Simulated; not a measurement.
# SiTe (hypothetical): electronic free energy of the static lattice less the lowest against volume, fitted and tested on a withheld row

System: SiTe (hypothetical), 1 Si and 1 Te in the cell, space group F-43m. From the study “SiTe (hypothetical, F-43m): a volume series of phonon spectra”.

Method: DFT PBEsol, scalar-relativistic, plane waves, PAW. Settings shared by all rows: cutoff 420 eV, 12×12×12 k-mesh, Methfessel-Paxton occupations, smearing width 0.15 eV. Imaginary modes appear at V/V0 = 0.97, 0.985, 1, 1.015, 1.03 and 1.05, so too few stable volumes remain for a free-energy fit. In a metal soft modes also hang on the k-mesh and the smearing, which were not converged here.

Each row is one run; the cell is scaled evenly and the fractional positions agree within 0.0002.

The table, with one value held back (times on 4 threads of Arm Neoverse V2, shared host):

```csv
volume (Å³/atom),electronic free energy of the static lattice less the lowest (meV/atom),time
32.241,2.235,1.5 s
32.739,0.035,1.5 s
33.737,0.000,2 s
34.235,?,1.7 s
34.9,6.528,1.7 s
```

Q: Fit the rows given and predict the electronic free energy of the static lattice less the lowest at volume = 34.235 Å³/atom.

**Law.** Energy against volume follows the Birch–Murnaghan form, which is a polynomial in the Eulerian strain: second order (which fixes B′ at 4), a parabola in t = (V/33.737)^(−2/3) − 1. In symbols, E = c0 + c1 t + c2 t², with electronic free energy of the static lattice less the lowest in meV/atom.

**Fit.** Least squares on 4 rows gives c0 = 0.0078725, c1 = -138.216 and c2 = 6872.17.

```csv
volume (Å³/atom),t,computed,fit,computed − fit
32.241,0.030699,2.235,2.2414,-0.0064
32.739,0.02022,0.035,0.0229,0.0121
33.737,0,0.000,0.0079,-0.0079
34.9,-0.022341,6.528,6.5258,0.0022
```

The slope vanishes at t = 0.01006, so the minimum lies at V = 33.737 × (1 + t)^(−3/2) = 33.23 Å³/atom. There B = V d²E/dV² = (4/9)(1 + t)² (d²E/dt²) / V = 30 GPa.

**Prediction.** At volume = 34.235 Å³/atom, t = -0.0097213, so the law predicts 2.0010 meV/atom. The computed value is 1.987 meV/atom, 0.0140 below the prediction. The row lies between fitted rows, so this is an interpolation.

[Logs are printed without paths, hosts, clocks, repeated set-up lines and the standing remarks that a program may print on its own settings, such as how far it seeks lower states.]

[Hosts, paths, dates, database ids (printed as entryN), source tags and the programs' standing remarks are cut or masked in the printed files.]

[A step with changed settings may run another functional than the one named; its input shows which.]
